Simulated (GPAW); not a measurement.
```json
{"subject": "PbSe (honeycomb monolayer): G0W0 with GPAW, start to end", "lattice_ang": [[4.0769, 0.0, 0.0], [-2.0384, 3.5307, 0.0], [0.0, 0.0, 11.4]], "atoms": [["Pb", 0.3333, 0.6667, 0.4318], ["Se", 0.6667, 0.3333, 0.5682]], "method": "DFT, PBE, plane waves, PAW (and 1 further level or step)", "program": "GPAW 26.7.0", "settings_of_one_run": "cutoff 550 eV, GPAW PAW setups 1.2.1 data release, 6×6×1 k-mesh", "cost": "4 runs, 3.4 min in all on 4 MPI ranks of Arm Neoverse V1, shared host (the runs of this entry)", "notes": "Values taken over the cell’s volume include its vacuum. The start is a generated structure, not a measured one. Limits: no spin-orbit coupling. Bands and cutoff are finite, so the gap is not at the basis limit. The miss can reach some tenths of an eV and take either sign; the mesh is an error of its own.", "results": {"pbe_gap": "1.96 eV, indirect", "g0w0_gap_on_the_mesh": "3.18 eV", "gw_settings": "6×6×1 mesh, 123 bands, screening to 48 eV, full frequency, Hilbert transform", "known_limits": "not at the basis limit; no spin-orbit coupling"}}
```

[Paths, hosts, dates, memory and timing lines, banners, echoed tables and standing remarks are left out of the program output.]

[Logs are printed without paths, hosts, clocks, repeated set-up lines and the standing remarks that a program may print on its own settings, such as how far it seeks lower states.]

[Runs of the session that timed out or met a known fault of the program may be left out.]

[Hosts, paths, dates, database ids (printed as entryN), source tags and the programs' standing remarks are cut or masked in the printed files.]
